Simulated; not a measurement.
# SiPb (model cell, started as layered BN type): phonon inputs changed, part 2 of 2

Which inputs matter for the phonons of SiPb (model cell, started as layered BN type), and which break the run?

DFT PBEsol, scalar-relativistic, plane waves, PAW.

So far, highest frequency on the path or at a solved wavevector (cm⁻¹): step 3 (phonons on a q mesh) 253.

The structure was built from a prototype and need not be the compound's stable phase.

**5. Test: coarser exchange-correlation grid**

The change under test: coarser exchange-correlation grid. A coarse grid for exchange and correlation breaks translation symmetry slightly, which shows in the acoustic modes. Against the base run the input also has a 2×2×2 q mesh.

input.yaml

```yaml
crystal:
  lattice:
    - [4.7844966383, 3.1807e-06, 0.0]
    - [-2.3922510737, 4.1434940427, 0.0]
    - [0.0, 0.0, 5.7978855877]
  atoms:
    - { symbol: Pb, position: [0.3333333333, 0.6666666667, 0.25] }
    - { symbol: Pb, position: [0.6666666667, 0.3333333333, 0.75] }
    - { symbol: Si, position: [0.6666666667, 0.3333333333, 0.25] }
    - { symbol: Si, position: [0.3333333333, 0.6666666667, 0.75] }
kpoints:
  mp_grid: { grid: [12, 12, 8] }
hamiltonian:
  xc: pbesol
scf:
  occupations: { method: methfessel_paxton, width: 0.2 }
output:
  eigenvalues: true
phonons:
  method: dfpt
  qmesh: [2, 2, 2]
  temperatures: { t_max: 1000, t_step: 50 }
  qpath:
    path:
      - [[0.0, 0.0, 0.0], [0.5, 0.0, 0.0], [0.33333333, 0.33333333, 0.0], [0.0, 0.0, 0.0], [0.0, 0.0, 0.5], [0.5, 0.0, 0.5], [0.33333333, 0.33333333, 0.5], [0.0, 0.0, 0.5]]
      - [[0.5, 0.0, 0.5], [0.5, 0.0, 0.0]]
      - [[0.33333333, 0.33333333, 0.5], [0.33333333, 0.33333333, 0.0]]
    npoints: 10
basis:
  xc_grid: 1
```

Command:

```bash
$ dft run input.yaml --threads 4 --pin off --max-ram 7168MiB --backend cpu --events-out ev --progress --plain --runs-dir out
```

Numbers of over 12 decimals in the logs are rounded to 6 here.

Output:

```text
[...]
Crystal: 4 atoms, lattice volume = 114.940 Å³
Basis set: ecut = 420 eV, 2221 PW (Γ)
Bands: 22, of which v1, the nominal top of the filled ones, is band 18 counted from 1 (17 counted from 0)
Symmetry: 24 space group operations
k-points: 95 of 1152
[...]
SCF iter   1: F=—  HF=-24750.407320 eV  |F-HF|=—  |Δ(HF+E_count)|=         —  Δρ=2.05e-3  dr2=7.59e-3  ethr=1.77e-3  ⟨swp⟩=6.5  Hψ=10794  notcnv=0
[...]
SCF iter   8: F=-24750.404466 eV  HF=-24750.404466 eV  |F-HF|=0.00e0  |Δ(HF+E_count)|=  7.28e-12  S|Δr|=    0.00e0  Δρ=1.27e-8  dr2=7.40e-14  ethr=1.00e-12  ⟨swp⟩=7.2  Hψ=11886  notcnv=0
SCF 1 converged in 8 iterations: F = -24750.404466 eV  dr2 = 7.40e-14
[...]
SCF iter   6: F=-24750.404466 eV  HF=-24750.404466 eV  |F-HF|=1.82e-11  |Δ(HF+E_count)|=  3.64e-12  S|Δr|=    0.00e0  Δρ=7.11e-8  dr2=4.10e-12  ethr=1.00e-12  ⟨swp⟩=2.3  Hψ=5651  notcnv=0
SCF 2 converged in 6 iterations: F = -24750.404466 eV  dr2 = 4.10e-12
[...]
SCF converged after 8 iterations
[...]
Free energy (F): -24750.404466 eV
[...]
Internal energy: -24750.404302 eV  (E = F + TS)
E sigma→0 (E₀):  -24750.404425 eV
Entropy (-TS):   -0.000165 eV (-0.041 meV/atom)
Fermi energy:    7.111201 eV
[...]
--- Band table (eV; the first three rows and the last of 95) ---
  k-point 0: bands = [... 14 lower, 5.0059, 5.0059, 6.0490, 7.3337, 7.4747, 7.4747, 8.7931, 8.7931]
  k-point 1: bands = [... 14 lower, 5.0728, 5.0728, 5.4493, 7.3335, 7.3335, 8.0703, 8.8382, 8.8382]
  k-point 2: bands = [... 14 lower, 4.6063, 5.2702, 5.2702, 6.9627, 6.9627, 9.0009, 9.0009, 9.2344]
  k-point 94: bands = [... 14 lower, 3.9671, 3.9671, 8.5130, 8.5130, 9.1935, 9.1935, 9.9800, 9.9800]
[...]
ASR residual: 4.625e-5 → 0.000e0 eV/Å²; symmetrization residual: 5.473e-4 eV/Å²
  ASR residual per site (eV/Å²): 4.63e-5 4.63e-5 1.27e-5 1.27e-5
[...]
--- Phonons (arbitrary-q DFPT): 4 irreducible q on the 2×2×2 mesh ---
[...]
interpolated dispersion: 93 rows × 12 modes
[...]
```

The job ended after 3.4 min (4 threads of Intel Xeon 6975P-C (Granite Rapids), shared host; peak memory 2.6 GiB; 13 min of CPU time).

This step gave:

```
sum-rule residual before enforcement                    : 4.63e-5 eV/Å²
lowest frequency on the path                            : -8.834 cm⁻¹
highest frequency on the path or at a solved wavevector : 250.7 cm⁻¹
lowest mode on the q mesh (acoustic modes at Γ apart)   : 9.24 cm⁻¹
```

Frequencies (cm⁻¹) solved at each irreducible wavevector; negative means imaginary. Frequencies by wavevector, by row:

```csv
q in reciprocal lattice units,star,mode 1,mode 2,mode 3,mode 4,mode 10,mode 11,mode 12
0 0 0,1,0,0,0,27.6,239,250.7,250.7
0 0 -0.5,1,9.2,9.2,9.2,9.2,236.5,236.5,236.5
0 -0.5 0,3,13,28.2,36.3,36.3,231.7,233.5,242.3
0 -0.5 -0.5,3,20.3,20.3,63.3,63.3,219,233.2,233.2
```

Patterns of degenerate modes are one choice out of their space. Modes at Γ, with each element's share of the kinetic energy:

```
mode  frequency (cm⁻¹)  symmetry  Pb %  Si %
   1               0.0  acoustic    88    12
   2               0.0  acoustic    88    12
   3               0.0  acoustic    88    12
   4              27.6       B1g    88    12
   5              32.8       E2g    89    11
   6              32.8       E2g    89    11
   7             166.7       B1g    12    88
   8             176.9       A2u    12    88
   9             239.0       E1u    12    88
  10             239.0       E1u    12    88
  11             250.7       E2g    11    89
  12             250.7       E2g    11    89
```

With coarser exchange-correlation grid the modes at Γ move by less than 0.1 cm⁻¹.

**6. Test: symmetry off**

The change under test: symmetry off. The result should not change, only the cost. Against the base run the input also has no q mesh.

input.yaml, the sections that differ from step 5:

```yaml
crystal:
  lattice:
    - [4.7844966383, 3.1807e-06, 0.0]
    - [-2.3922510737, 4.1434940427, 0.0]
    - [0.0, 0.0, 5.7978855877]
  atoms:
    - { symbol: Pb, position: [0.3333333333, 0.6666666667, 0.25] }
    - { symbol: Pb, position: [0.6666666667, 0.3333333333, 0.75] }
    - { symbol: Si, position: [0.6666666667, 0.3333333333, 0.25] }
    - { symbol: Si, position: [0.3333333333, 0.6666666667, 0.75] }
  symmetry: { detect: false }
phonons:
  method: dfpt
# kpoints, hamiltonian, scf, output: as in step 5
# basis: removed
```

Output:

```text
[...]
Crystal: 4 atoms, lattice volume = 114.940 Å³
Basis set: ecut = 420 eV, 2221 PW (Γ), exchange–correlation on 64×64×80 points (8 copies of the dense FFT grid, shifted against one another)
Bands: 22, of which v1, the nominal top of the filled ones, is band 18 counted from 1 (17 counted from 0)
Symmetry: 1 space group operations
k-points: 580 of 1152 (time reversal used)
[...]
SCF iter   1: F=—  HF=-24750.407196 eV  |F-HF|=—  |Δ(HF+E_count)|=         —  Δρ=2.04e-3  dr2=7.61e-3  ethr=1.77e-3  ⟨swp⟩=6.4  Hψ=65286  notcnv=0
[...]
SCF iter   9: F=-24750.404467 eV  HF=-24750.404467 eV  |F-HF|=3.64e-12  |Δ(HF+E_count)|=  1.09e-11  S|Δr|=    0.00e0  Δρ=1.20e-8  dr2=1.27e-13  ethr=1.00e-12  ⟨swp⟩=6.7  Hψ=68683  notcnv=0
SCF 1 converged in 9 iterations: F = -24750.404467 eV  dr2 = 1.27e-13
[...]
SCF converged after 9 iterations
[...]
Free energy (F): -24750.404467 eV
[...]
Internal energy: -24750.404302 eV  (E = F + TS)
E sigma→0 (E₀):  -24750.404425 eV
Entropy (-TS):   -0.000165 eV (-0.041 meV/atom)
Fermi energy:    7.111201 eV
Step filling:    the computed levels leave a gap of 0.0000 eV = 0.0 smearing widths at the electron count; against every level under it full and every level over it empty, smearing changes F+E_penalty+E_count by +0.500 meV and its σ→0 estimate by +0.541 meV
[...]
--- Band table (eV; the first three rows and the last of 580) ---
  k-point 0: bands = [... 14 lower, 5.0059, 5.0059, 6.0490, 7.3337, 7.4747, 7.4747, 8.7931, 8.7931]
  k-point 1: bands = [... 14 lower, 5.0728, 5.0728, 5.4493, 7.3335, 7.3335, 8.0703, 8.8382, 8.8382]
  k-point 2: bands = [... 14 lower, 4.6063, 5.2702, 5.2702, 6.9627, 6.9627, 9.0009, 9.0009, 9.2344]
  k-point 579: bands = [... 14 lower, 4.9676, 4.9676, 6.8803, 6.8803, 8.3582, 8.3582, 9.8342, 9.8342]
[...]
k mesh reduced under 1 symmetry operation, with k and −k counted as one. Each operation leaves every solved perturbation unchanged. A smaller set is not used because the run's symmetry group and k mesh have no further operation
  ASR residual: 1.968e-5 → 0.000e0 eV/Å²; symmetrization residual: 1.106e-5 eV/Å²
  ASR residual per site (eV/Å²): 1.80e-5 1.97e-5 1.97e-5 1.37e-5
[...]
```

Elapsed: 3.4 min, on 4 threads; peak memory 5 GiB; 12 min of CPU time.

Numbers from this step:

| Property | Result |
| --- | --- |
| sum-rule residual before enforcement | 1.97e-5 eV/Å² |

Patterns of degenerate modes are one choice out of their space. The modes at Γ (shares of kinetic energy by element, %):

```
mode  frequency (cm⁻¹)  symmetry  Pb %  Si %
   1               0.0  acoustic    88    12
   2               0.0  acoustic    88    12
   3               0.0  acoustic    88    12
   4              27.6       B1g    88    12
   5              32.8       E2g    89    11
   6              32.8       E2g    89    11
   7             166.7       B1g    12    88
   8             176.9       A2u    12    88
   9             239.0       E1u    12    88
  10             239.0       E1u    12    88
  11             250.7       E2g    11    89
  12             250.7       E2g    11    89
```

With symmetry off the modes at Γ move by less than 0.1 cm⁻¹.

**7. What came out**

| Quantity | Value |
| --- | --- |
| highest optical mode at the zone centre (no LO-TO term), base | 251 cm⁻¹ |
| lowest optical zone-centre mode, base | 27.6 cm⁻¹ |
| highest optical mode at the zone centre (no LO-TO term), coarser exchange-correlation grid | 251 cm⁻¹ |
| lowest optical zone-centre mode, coarser exchange-correlation grid | 27.6 cm⁻¹ |
| highest optical mode at the zone centre (no LO-TO term), symmetry off | 251 cm⁻¹ |
| lowest optical zone-centre mode, symmetry off | 27.6 cm⁻¹ |

**Reading.** With Raman on, field off the run was refused at the start: Raman tensors without the field response. With coarser exchange-correlation grid the modes at Γ move by less than 0.1 cm⁻¹. With symmetry off the modes at Γ move by less than 0.1 cm⁻¹. With no gap, or one that is small against the smearing, the frequencies hang on the k mesh and the smearing, most of all near Kohn anomalies. Spin-orbit coupling is left out, which can matter for the heavy elements here. The starting cell was built on a prototype and not taken from a measurement, so the phase need not exist. These are harmonic frequencies at zero temperature: anharmonic shifts, linewidths and thermal expansion are left out.

[Logs are printed without paths, hosts, clocks, repeated set-up lines and the standing remarks that a program may print on its own settings, such as how far it seeks lower states.]

[Hosts, paths, dates, database ids (printed as entryN), source tags and the programs' standing remarks are cut or masked in the printed files.]
